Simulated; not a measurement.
# Is ScCuNi in the AlB2 type a stable metal?

Question: is the lattice of ScCuNi in the AlB2 type stable, and if so, what are its coupling constant and resistivity?

Calculated with an electronic-structure code; DFT PBE, scalar-relativistic, plane waves, PAW; PAW set soft_1.

The structure was built from a prototype and need not be the compound's stable phase.

## 1. Set-up

The structure is hexagonal, space group P-6m2 (No. 187). The conventional cell has a = 3.743 Å, b = 3.743 Å, c = 3.930 Å, α = 90.00°, β = 90.00°, γ = 120.00°. Sc has 6 Ni at 2.92 Å and 6 Cu at 2.92 Å nearest. Cu has 3 Ni at 2.16 Å and 6 Sc at 2.92 Å nearest. Nearest to Ni lie 3 Cu at 2.16 Å and 6 Sc at 2.92 Å. Farther neighbours are not listed.

## 2. Relaxing cell and atoms

The structure is brought to rest under this functional.

input.yaml reads:

```yaml
crystal:
  lattice:
    - [3.74329, 0.0, 0.0]
    - [-1.87164, 3.24178, 0.0]
    - [0.0, 0.0, 3.93045]
  atoms:
    - { symbol: Sc, position: [0.0, 0.0, 0.0] }
    - { symbol: Cu, position: [0.33333333, 0.66666667, 0.5] }
    - { symbol: Ni, position: [0.66666667, 0.33333333, 0.5] }
kpoints:
  mp_grid: { grid: [9, 9, 8] }
hamiltonian:
  xc: pbe
  pseudopotentials: { kind: paw, paw: { folder: soft_1 } }
scf:
  occupations: { method: gaussian, width: 0.1 }
output:
  forces: true
  stress: true
  eigenvalues: true
relax:
  adjacent_minimum: "off"
  f_tol: 0.005
  max_steps: 80
  cell: { stress_tol: 0.05 }
```

Started as:

```sh
$ dft run input.yaml --threads 4 --pin off --max-ram 12288MiB --backend cpu --events-out ev --progress --plain --runs-dir out
```

Numbers of over 12 decimals in the logs are rounded to 6 here.

Output:

```text
Engine: dft, aarch64-unknown-linux-gnu
Pseudopotentials: kind: paw
Pseudopotential: Sc, paw, valence charge 11, recommended cutoff 420 eV (normal), soft_1/Sc.paw
Pseudopotential: Cu, paw, valence charge 19, recommended cutoff 420 eV (normal), soft_1/Cu.paw
Pseudopotential: Ni, paw, valence charge 18, recommended cutoff 420 eV (normal), soft_1/Ni.paw
Functional definition: PBE
  parameter kappa = 0.804
  parameter beta = 0.066725
  exchange = pbe_x(kappa = kappa, mu = beta*pi^2/3)
  correlation = pbe_c(beta = beta)
Crystal: 3 atoms, lattice volume = 47.696 Å³
Basis set: ecut = 420 eV, 925 PW (Γ), exchange–correlation on 54×54×54 points (8 copies of the dense FFT grid, shifted against one another)
Bands: 29, of which v1, the nominal top of the filled ones, is band 24 counted from 1 (23 counted from 0)
Symmetry: 12 space group operations
Space group: P-6m2 (ITA 187), of the structure as read, at distance tolerance 3.6e-5 Å
k-points: 60 of 648 (time reversal used)
Non-local potential: Sc, projectors of the file, l = 0: 3, l = 1: 2, l = 2: 3, l = 3: 1
Non-local potential: Cu, projectors of the file, l = 0: 3, l = 1: 2, l = 2: 3, l = 3: 1
Non-local potential: Ni, projectors of the file, l = 0: 3, l = 1: 2, l = 2: 3, l = 3: 1
PAW form: soft (Blöchl's): semilocal exchange-correlation on the pseudo side does not see the compensation charge
PAW one-centre angular grid: Sc, 590 points (default); XC on 64 Gauss nodes
PAW one-centre angular grid: Cu, 590 points (default); XC on 64 Gauss nodes
PAW one-centre angular grid: Ni, 590 points (default); XC on 64 Gauss nodes
Initial density: superposition of atomic densities (chi_scale 0.1, normalization cell, long waves kept (reshape's long-wave potential 0.00 eV rms))
Initial wavefunctions: pseudopotential atomic-orbital guess
Functional: x = pbe(κ = 0.804, μ = 0.219515), c = pbe(β = 0.066725)
SCF iter   1: F=—  HF=-14608.464462 eV  |F-HF|=—  |Δ(HF+E_count)|=         —  Δρ=6.58e-1  dr2=1.67e2  ethr=3.10e-3  ⟨swp⟩=3.7  Hψ=5694  notcnv=0
preconditioner: auto → Kerker (q_TF=auto, 2.731 Å⁻¹)  [metal: Δε(μ)=0.032 eV  Ē_g=4.103 eV  σ=0.100 eV  W_gap=0.18  n_scr=20 (ndim 8)  ℏωp=26.3 eV  f_vac=0.000  D(μ)=3.90/eV (n_scr^D=52)]
SCF iter   2: F=—  HF=-14602.728829 eV  |F-HF|=—  |Δ(HF+E_count)|=    5.74e0  Δρ=2.76e-1  dr2=3.36e1  ethr=3.10e-3  ⟨swp⟩=2.6  Hψ=4004  notcnv=0  defer=5
SCF iter   3: F=—  HF=-14601.348243 eV  |F-HF|=—  |Δ(HF+E_count)|=    1.38e0  Δρ=1.00e-1  dr2=5.51e0  ethr=3.10e-3  ⟨swp⟩=2.0  Hψ=2541  notcnv=0  defer=11
SCF iter   4: F=—  HF=-14601.031921 eV  |F-HF|=—  |Δ(HF+E_count)|=   3.16e-1  Δρ=4.38e-2  dr2=1.23e0  ethr=3.10e-3  ⟨swp⟩=2.0  Hψ=2621  notcnv=0  defer=11
SCF iter   5: F=—  HF=-14600.913639 eV  |F-HF|=—  |Δ(HF+E_count)|=   1.18e-1  Δρ=1.60e-2  dr2=1.50e-1  ethr=2.56e-3  ⟨swp⟩=2.0  Hψ=2458  notcnv=0  defer=34
SCF iter   6: F=—  HF=-14600.893546 eV  |F-HF|=—  |Δ(HF+E_count)|=   2.01e-2  Δρ=3.75e-3  dr2=7.03e-3  ethr=3.13e-4  ⟨swp⟩=2.0  Hψ=2073  notcnv=0  defer=34
SCF iter   7: F=—  HF=-14600.894505 eV  |F-HF|=—  |Δ(HF+E_count)|=   9.59e-4  Δρ=3.92e-3  dr2=6.33e-3  ethr=1.46e-5  ⟨swp⟩=2.0  Hψ=3029  notcnv=0  defer=34
SCF iter   8: F=—  HF=-14600.893682 eV  |F-HF|=—  |Δ(HF+E_count)|=   8.23e-4  Δρ=6.05e-4  dr2=2.07e-4  ethr=1.32e-5  ⟨swp⟩=2.1  Hψ=2063  notcnv=0  defer=34
SCF iter   9: F=—  HF=-14600.893682 eV  |F-HF|=—  |Δ(HF+E_count)|=   4.52e-7  Δρ=3.76e-4  dr2=5.84e-5  ethr=4.32e-7  ⟨swp⟩=2.0  Hψ=2497  notcnv=0  defer=34
SCF iter  10: F=—  HF=-14600.893666 eV  |F-HF|=—  |Δ(HF+E_count)|=   1.62e-5  Δρ=2.07e-4  dr2=1.88e-5  ethr=1.22e-7  ⟨swp⟩=1.0  Hψ=1748  notcnv=0  defer=34
SCF iter  11: F=—  HF=-14600.893663 eV  |F-HF|=—  |Δ(HF+E_count)|=   2.41e-6  Δρ=6.53e-5  dr2=2.05e-6  ethr=3.91e-8  ⟨swp⟩=1.1  Hψ=1717  notcnv=0  defer=34
SCF iter  12: F=-14600.893663 eV  HF=-14600.893663 eV  |F-HF|=8.28e-8  |Δ(HF+E_count)|=   2.27e-7  Δρ=1.47e-5  dr2=9.91e-8  ethr=2.08e-10  ⟨swp⟩=5.5  Hψ=7314  notcnv=0
SCF 1 converged in 12 iterations: F = -14600.893663 eV  dr2 = 9.91e-8
  greatest PAW one-centre occupation: 1.000 electrons in one spin orbital (limit 2), on the Ni atom at site 2 (counted from 0), in its partial waves of l = 1
relax step   1: F+E_penalty+E_count = -14600.89366284 eV  Δ(F+E_penalty+E_count) = +0.000e0 eV  max|allowed force component| = 8.481e-18 eV/Å  Δτ_max = 0.0000 Å  P = +6.250 GPa  Ω = 47.696 Å³  (12 SCF iters, dr2 threshold 1.00e-7 eV, accepted)
Crystal: 3 atoms, lattice volume = 47.554 Å³
Basis set: ecut = 420 eV, 901 PW (Γ), exchange–correlation on 54×54×54 points (8 copies of the dense FFT grid, shifted against one another)
Initial density: handed on by an earlier stage of this run
Initial wavefunctions: those handed on with the density
iter 1 solved again at ethr=1.84e-5 eV; its pass at ethr=3.10e-3 eV (dr2=8.81e-3 eV) is discarded
SCF iter   1: F=—  HF=-14601.171222 eV  |F-HF|=—  |Δ(HF+E_count)|=         —  Δρ=4.54e-3  dr2=8.80e-3  ethr=1.84e-5  ⟨swp⟩=2.0  Hψ=11215  notcnv=0
preconditioner: auto → Kerker (q_TF=auto, 2.733 Å⁻¹)  [metal: Δε(μ)=0.029 eV  Ē_g=9.630 eV  σ=0.100 eV  W_gap=0.16  n_scr=20 (ndim 8)  ℏωp=29.5 eV  f_vac=0.000  D(μ)=2.77/eV (n_scr^D=20)]
SCF iter   2: F=—  HF=-14601.170299 eV  |F-HF|=—  |Δ(HF+E_count)|=   9.23e-4  Δρ=2.26e-3  dr2=2.89e-3  ethr=1.83e-5  ⟨swp⟩=1.0  Hψ=1740  notcnv=0
SCF iter   3: F=—  HF=-14601.169855 eV  |F-HF|=—  |Δ(HF+E_count)|=   4.44e-4  Δρ=5.76e-4  dr2=2.27e-4  ethr=6.02e-6  ⟨swp⟩=2.0  Hψ=2400  notcnv=0
SCF iter   4: F=—  HF=-14601.169815 eV  |F-HF|=—  |Δ(HF+E_count)|=   4.04e-5  Δρ=4.82e-4  dr2=8.89e-5  ethr=4.73e-7  ⟨swp⟩=2.0  Hψ=2506  notcnv=0
SCF iter   5: F=—  HF=-14601.169801 eV  |F-HF|=—  |Δ(HF+E_count)|=   1.41e-5  Δρ=2.32e-4  dr2=1.82e-5  ethr=1.85e-7  ⟨swp⟩=2.0  Hψ=2232  notcnv=0
SCF iter   6: F=—  HF=-14601.169798 eV  |F-HF|=—  |Δ(HF+E_count)|=   2.43e-6  Δρ=8.42e-5  dr2=2.27e-6  ethr=3.78e-8  ⟨swp⟩=2.1  Hψ=2392  notcnv=0
SCF iter   7: F=—  HF=-14601.169798 eV  |F-HF|=—  |Δ(HF+E_count)|=   5.27e-8  Δρ=3.20e-5  dr2=3.21e-7  ethr=4.73e-9  ⟨swp⟩=2.0  Hψ=2453  notcnv=0
SCF iter   8: F=-14601.169798 eV  HF=-14601.169798 eV  |F-HF|=3.63e-9  |Δ(HF+E_count)|=   3.21e-9  Δρ=6.49e-6  dr2=1.30e-8  ethr=6.25e-10  ⟨swp⟩=5.7  Hψ=7493  notcnv=0
SCF 2 converged in 8 iterations: F = -14601.169798 eV  dr2 = 1.30e-8
relax step   2: F+E_penalty+E_count = -14601.16979805 eV  Δ(F+E_penalty+E_count) = -2.761e-1 eV  max|allowed force component| = 4.780e-17 eV/Å  Δτ_max = 0.0000 Å  P = +3.716 GPa  Ω = 47.554 Å³  energy of the carried Pulay correction = -3.517e-5 eV  (8 SCF iters, dr2 threshold 3.00e-7 eV, accepted)
[...]
SCF iter   3: F=—  HF=-14601.380822 eV  |F-HF|=—  |Δ(HF+E_count)|=   6.32e-4  Δρ=6.54e-4  dr2=3.05e-4  ethr=9.65e-6  ⟨swp⟩=2.0  Hψ=2357  notcnv=0
SCF iter   4: F=—  HF=-14601.380781 eV  |F-HF|=—  |Δ(HF+E_count)|=   4.18e-5  Δρ=4.42e-4  dr2=7.98e-5  ethr=6.36e-7  ⟨swp⟩=2.0  Hψ=2790  notcnv=0
SCF iter   5: F=—  HF=-14601.380781 eV  |F-HF|=—  |Δ(HF+E_count)|=   9.21e-7  Δρ=2.88e-4  dr2=2.28e-5  ethr=1.66e-7  ⟨swp⟩=2.0  Hψ=2441  notcnv=0
SCF iter   6: F=—  HF=-14601.380778 eV  |F-HF|=—  |Δ(HF+E_count)|=   3.55e-6  Δρ=6.40e-5  dr2=1.32e-6  ethr=4.75e-8  ⟨swp⟩=2.0  Hψ=2462  notcnv=0
SCF iter   7: F=-14601.380778 eV  HF=-14601.380778 eV  |F-HF|=1.19e-7  |Δ(HF+E_count)|=   1.67e-7  Δρ=2.21e-5  dr2=1.68e-7  ethr=6.25e-10  ⟨swp⟩=6.9  Hψ=8716  notcnv=0
SCF 3 converged in 7 iterations: F = -14601.380778 eV  dr2 = 1.68e-7
relax step   3: F+E_penalty+E_count = -14601.38077796 eV  Δ(F+E_penalty+E_count) = -2.110e-1 eV  max|allowed force component| = 2.467e-17 eV/Å  Δτ_max = 0.0000 Å  P = +1.228 GPa  Ω = 47.465 Å³  energy of the carried Pulay correction = -9.000e-5 eV  (7 SCF iters, dr2 threshold 3.00e-7 eV, accepted)
[... from here on, the SCF cycles and remarks between the steps are left out ...]
relax step   4: F+E_penalty+E_count = -14601.49110768 eV  Δ(F+E_penalty+E_count) = -1.103e-1 eV  max|allowed force component| = 4.318e-17 eV/Å  Δτ_max = 0.0000 Å  P = +1.366 GPa  Ω = 46.476 Å³  energy of the carried Pulay correction = +1.791e-4 eV  (8 SCF iters, dr2 threshold 3.00e-7 eV, accepted)
relax step   5: F+E_penalty+E_count = -14601.53161702 eV  Δ(F+E_penalty+E_count) = -4.051e-2 eV  max|allowed force component| = 4.009e-17 eV/Å  Δτ_max = 0.0000 Å  P = -0.010 GPa  Ω = 46.224 Å³  energy of the carried Pulay correction = +2.045e-4 eV  (8 SCF iters, dr2 threshold 3.00e-7 eV, accepted)
relax step   6: F+E_penalty+E_count = -14601.54385176 eV  Δ(F+E_penalty+E_count) = -1.223e-2 eV  max|allowed force component| = 1.696e-17 eV/Å  Δτ_max = 0.0000 Å  P = +0.487 GPa  Ω = 45.359 Å³  energy of the carried Pulay correction = +4.681e-4 eV  (8 SCF iters, dr2 threshold 3.00e-7 eV, accepted)
relax step   7: F+E_penalty+E_count = -14601.54398432 eV  Δ(F+E_penalty+E_count) = -1.326e-4 eV  max|allowed force component| = 5.397e-17 eV/Å  Δτ_max = 0.0000 Å  P = -0.179 GPa  Ω = 45.648 Å³  energy of the carried Pulay correction = +3.658e-4 eV  (7 SCF iters, dr2 threshold 3.00e-7 eV, accepted)
relax step   8: F+E_penalty+E_count = -14601.54407260 eV  Δ(F+E_penalty+E_count) = -8.828e-5 eV  max|allowed force component| = 9.252e-18 eV/Å  Δτ_max = 0.0000 Å  P = -0.003 GPa  Ω = 45.557 Å³  energy of the carried Pulay correction = +3.970e-4 eV  (6 SCF iters, dr2 threshold 1.17e-7 eV, accepted)
relax step   9: F+E_penalty+E_count = -14601.55161492 eV  Δ(F+E_penalty+E_count) = -7.542e-3 eV  max|allowed force component| = 1.542e-17 eV/Å  Δτ_max = 0.0000 Å  P = +0.395 GPa  Ω = 45.557 Å³  stress off target by 5.93e-1 GPa  SCF on the basis re-selected at this cell (its energy is not comparable with the rows above)  (10 SCF iters)
relax step  10: F+E_penalty+E_count = -14601.55198147 eV  Δ(F+E_penalty+E_count) = -3.665e-4 eV  max|allowed force component| = 3.701e-17 eV/Å  Δτ_max = 0.0000 Å  P = +0.030 GPa  Ω = 45.660 Å³  energy of the carried Pulay correction = -3.918e-5 eV  (6 SCF iters, dr2 threshold 3.00e-7 eV, accepted)
relax step  11: F+E_penalty+E_count = -14601.55198672 eV  Δ(F+E_penalty+E_count) = -5.249e-6 eV  max|allowed force component| = 2.467e-17 eV/Å  Δτ_max = 0.0000 Å  P = -0.002 GPa  Ω = 45.664 Å³  energy of the carried Pulay correction = -4.187e-5 eV  (6 SCF iters, dr2 threshold 9.26e-9 eV, accepted)
iter 1 solved again at ethr=1.08e-8 eV; its pass at ethr=3.10e-3 eV (dr2=5.20e-6 eV) is discarded
SCF iter   1: F=—  HF=-14601.552028 eV  |F-HF|=—  |Δ(HF+E_count)|=         —  Δρ=6.85e-6  dr2=3.42e-9  ethr=1.08e-8  ⟨swp⟩=3.0  Hψ=10941  notcnv=0
SCF iter   2: F=—  HF=-14601.552027 eV  |F-HF|=—  |Δ(HF+E_count)|=   9.11e-7  Δρ=6.34e-6  dr2=8.59e-9  ethr=7.12e-12  ⟨swp⟩=2.3  Hψ=3214  notcnv=0
SCF iter   3: F=—  HF=-14601.552027 eV  |F-HF|=—  |Δ(HF+E_count)|=   1.50e-9  Δρ=1.53e-6  dr2=2.94e-10  ethr=7.12e-12  ⟨swp⟩=2.0  Hψ=2818  notcnv=0
SCF iter   4: F=—  HF=-14601.552027 eV  |F-HF|=—  |Δ(HF+E_count)|=  3.09e-10  Δρ=7.48e-7  dr2=1.98e-10  ethr=1.00e-12  ⟨swp⟩=2.0  Hψ=3176  notcnv=0
SCF iter   5: F=—  HF=-14601.552027 eV  |F-HF|=—  |Δ(HF+E_count)|=  2.73e-11  Δρ=2.42e-7  dr2=2.18e-11  ethr=1.00e-12  ⟨swp⟩=1.0  Hψ=1740  notcnv=0
SCF iter   6: F=-14601.552027 eV  HF=-14601.552027 eV  |F-HF|=5.46e-12  |Δ(HF+E_count)|=  7.28e-12  Δρ=9.40e-8  dr2=3.23e-12  ethr=1.00e-12  ⟨swp⟩=4.8  Hψ=6632  notcnv=0
SCF 12 converged in 6 iterations: F = -14601.552027 eV  dr2 = 3.23e-12
relax step  12: F+E_penalty+E_count = -14601.55202664 eV  Δ(F+E_penalty+E_count) = -3.992e-5 eV  max|allowed force component| = 2.467e-17 eV/Å  Δτ_max = 0.0000 Å  P = -0.002 GPa  Ω = 45.664 Å³  stress off target by 4.16e-3 GPa  SCF on the basis re-selected at this cell (its energy is not comparable with the rows above)  (6 SCF iters)
basis re-selected at this cell: Δ(F+E_penalty+E_count) = -3.992e-5 eV, ΔP = -0.001 GPa vs the last step (what re-selecting the basis moved, of the pressure what is left beyond the Pulay correction that the steps carried, after the strain that the cell walked since its last selection, with what the two solves' SCF thresholds leave and, on support functions, any second-order correction that the steps lacked; it is no m [...]
SCF converged after 6 iterations
Free energy (F): -14601.552027 eV
Harris-Foulkes:  -14601.552027 eV  (|F-HF|=5.46e-12)
Internal energy: -14601.544605 eV  (E = F + TS)
E sigma→0 (E₀):  -14601.548316 eV
Entropy (-TS):   -0.007422 eV (-2.474 meV/atom)
Fermi energy:    13.519465 eV
--- Per-component energies (eV) ---
  E_band       = -911.800285
  E_kinetic    = 811.446451
  E_local      = -9398.759587  (includes V_loc(G=0)·N_el)
  E_nonlocal   = 914.514369
  E_hartree    = 4310.602145
  E_xc         = -267.688996
  E_vxc        = -340.135502  (∫ρ·V_xc dr)
  E_paw        = -4465.567011  (= ΣΔE_a)
  E_vpaw       = -1520.072468  (= ΣTr[D̂ρ^β])
  E_aug_tail   = 0.002008  (compensation charges beyond the density's cutoff)
  E_ewald      = -6506.093984
  E_smearing   = -0.007422  (= −TS)
  E_closure    = -0.000000  (closes the sum)
  Σ components = -14601.552027   (vs F -14601.552027, Δ=0.00e0)
--- Forces (eV/Å), atoms counted from 1 ---
  atom   1  Sc     0.00000000    -0.00000000    -0.00000000
  atom   2  Cu    -0.00000000     0.00000000     0.00000000
  atom   3  Ni     0.00000000     0.00000000     0.00000000
  max |Σ_I F_I| component: 4.63e-17 eV/Å
--- Stress (GPa, compression-positive) ---
       -0.001217      -0.000000      -0.000000
        0.000000      -0.001217       0.000000
       -0.000000       0.000000      -0.004161
  P = ⅓ Tr σ = -0.0022 GPa (-0.022 kbar)
--- Band table (eV; the first three rows and the last of 60) ---
  k-point 0: bands = [... 20 lower, 11.5693, 12.3466, 12.3466, 13.8145, 13.8145, 14.2182, 16.6480, 16.6480, ... 1 higher]
  k-point 1: bands = [... 20 lower, 11.6934, 12.2638, 12.2638, 14.1329, 14.1329, 14.4000, 16.3692, 16.3692, ... 1 higher]
  k-point 2: bands = [... 20 lower, 11.9801, 12.1180, 12.1180, 14.5555, 14.8728, 14.8728, 15.8969, 15.8969, ... 1 higher]
  k-point 59: bands = [... 20 lower, 12.1083, 12.1775, 12.7097, 13.2358, 13.8906, 13.9016, 14.3258, 16.9220, ... 1 higher]
--- Relaxed structure (10 steps of the walk, 10 accepted, 2 SCFs on fresh bases) ---
  F+E_penalty+E_count = -14601.55202664 eV   max|allowed force component| = 2.467e-17 eV/Å   (the final SCF, on the basis selected at the relaxed cell)
  cell:  # Å, volume = 45.6639 Å³
    - [4.133278, -3.1875043047698012e-6, 0.0]
    - [-2.066636, 3.579525, 0.0]
    - [0.0, 0.0, 3.086410]
  atoms:
    - { symbol: Sc, position: [0, 0, 0.0] }
    - { symbol: Cu, position: [0.333333, 0.666667, 0.5] }
    - { symbol: Ni, position: [0.666667, 0.333333, 0.5] }
```

Wall time 40 s (4 threads of Arm Neoverse V1, shared host); peak memory 0.48 GiB.

This run has no spin polarisation, although Ni can carry a moment.

The steps of the relaxation:

```
step  energy less that of the first step (eV)  largest force component (eV/Å)  pressure (GPa)  volume (Å³)
   1                                   0.0000                          0.0000            6.25        47.70
   2                                  -0.2761                          0.0000            3.72        47.55
   3                                  -0.4871                          0.0000            1.23        47.46
   4                                  -0.5974                          0.0000            1.37        46.48
   5                                  -0.6380                          0.0000           -0.01        46.22
   6                                  -0.6502                          0.0000            0.49        45.36
   7                                  -0.6503                          0.0000           -0.18        45.65
   8                                  -0.6504                          0.0000            0.00        45.56
  9*                                  -0.6580                          0.0000            0.40        45.56
  10                                  -0.6583                          0.0000            0.03        45.66
  11                                  -0.6583                          0.0000            0.00        45.66
 12*                                  -0.6584                          0.0000            0.00        45.66
```

Relaxation steps marked * repeat the geometry before them on a plane-wave basis chosen anew for their cell, so energy and pressure can jump there.

The run keeps the 12 symmetry operations that it works with, so distortions that break them were not tested.

```
     cell as run  before  after   change
           a (Å)   3.743  4.133  +10.4 %
           b (Å)   3.743  4.133  +10.4 %
           c (Å)   3.930  3.086  -21.5 %
volume (Å³/atom)   15.90  15.22   -4.3 %
```

Final coordinates:

```xyz
3
Lattice="4.1333 0.0000 0.0000 -2.0666 3.5795 0.0000 0.0000 0.0000 3.0864" Properties=species:S:1:pos:R:3 pbc="T T T"
Sc    0.0000    0.0000    0.0000
Cu    0.0000    2.3863    1.5432
Ni    2.0666    1.1932    1.5432
```

This step gave:

- pressure: -0.002198 GPa
- volume per atom: 15.22 Å³/atom
- metallic on mesh: yes
- gap on the k-mesh: 0 eV

The largest force is now zero by symmetry and the largest stress component 0.0042 GPa.

## 3. Tight relaxation

No force is left; the cell is relaxed once more with another smearing and tight thresholds.

input.yaml, the sections that differ from step 2:

```yaml
crystal:
  lattice:
    - [4.1332777811, -3.1875e-06, 0.0]
    - [-2.0666361301, 3.5795251531, 0.0]
    - [0.0, 0.0, 3.0864101168]
  atoms:
    - { symbol: Sc, position: [0.0, 0.0, 0.0] }
    - { symbol: Cu, position: [0.3333333333, 0.6666666667, 0.5] }
    - { symbol: Ni, position: [0.6666666667, 0.3333333333, 0.5] }
kpoints:
  mp_grid: { grid: [9, 9, 10] }
scf:
  occupations: { method: methfessel_paxton, width: 0.2 }
relax:
  adjacent_minimum: "off"
  f_tol: 0.001
  max_steps: 60
  cell: { stress_tol: 0.01 }
# hamiltonian, output: as in step 2
```

Output:

```text
[the first part of the log is left out]
  E_vxc        = -340.079765  (∫ρ·V_xc dr)
  E_paw        = -4465.591515  (= ΣΔE_a)
  E_vpaw       = -1520.144655  (= ΣTr[D̂ρ^β])
  E_aug_tail   = 0.001959  (compensation charges beyond the density's cutoff)
  E_ewald      = -6488.392529
  E_smearing   = -0.000315  (= −TS)
  E_closure    = 0.000000  (closes the sum)
  Σ components = -14601.542777   (vs F -14601.542777, Δ=0.00e0)
[...]
--- Stress (GPa, compression-positive) ---
       -0.000549      -0.000000      -0.000000
       -0.000000      -0.000549      -0.000000
       -0.000000      -0.000000      -0.000937
  P = ⅓ Tr σ = -0.0007 GPa (-0.007 kbar)
--- Band table (eV; the first three rows and the last of 72) ---
[...]
--- Relaxed structure (5 steps of the walk, 5 accepted, 2 SCFs on fresh bases) ---
[...]
cell:  # Å, volume = 45.8683 Å³
    - [4.119543, -3.1769046586708147e-6, 6.011727875189772e-19]
    - [-2.059769, 3.567631, -3.005859922599275e-19]
    - [4.489090430415113e-19, 0, 3.120927]
  atoms:
    - { symbol: Sc, position: [0, 0, 0] }
    - { symbol: Cu, position: [0.333333, 0.666667, 0.5] }
    - { symbol: Ni, position: [0.666667, 0.333333, 0.5] }
```

Elapsed: 23 s, on 4 threads; peak memory 0.48 GiB.

Step by step:

```
step  energy less that of the first step (eV)  largest force component (eV/Å)  pressure (GPa)  volume (Å³)
   1                                   0.0000                          0.0000            0.08        45.66
   2                                  -0.0004                          0.0000           -0.16        45.83
   3                                  -0.0007                          0.0000            0.20        45.81
   4                                  -0.0008                          0.0000            0.00        45.87
   5                                  -0.0008                          0.0000           -0.01        45.87
   6                                  -0.0008                          0.0000            0.00        45.87
   7                                  -0.0008                          0.0000            0.00        45.87
```

The log counts 2 steps on a newly chosen plane-wave basis, not all of them marked here; energy and pressure can jump at such steps.

```
conventional cell, symmetrised  before  after  change
                         a (Å)   4.133  4.120  -0.3 %
                         b (Å)   4.133  4.120  -0.3 %
                         c (Å)   3.086  3.121  +1.1 %
              volume (Å³/atom)   15.22  15.29  +0.4 %
```

The relaxed structure:

```xyz
3
Lattice="4.1195 0.0000 0.0000 -2.0598 3.5676 0.0000 0.0000 0.0000 3.1209" Properties=species:S:1:pos:R:3 pbc="T T T"
Sc    0.0000    0.0000    0.0000
Cu    0.0000    2.3784    1.5605
Ni    2.0598    1.1892    1.5605
```

This step gave:

- pressure: -6.78e-4 GPa
- volume per atom: 15.29 Å³/atom

The largest force is now zero by symmetry and the largest stress component 9.4e-4 GPa, small enough for phonons.

(Part 1 of 3 ends here.)

[Logs are printed without paths, hosts, clocks, repeated set-up lines and the standing remarks that a program may print on its own settings, such as how far it seeks lower states.]

[Hosts, paths, dates, database ids (printed as entryN), source tags and the programs' standing remarks are cut or masked in the printed files.]
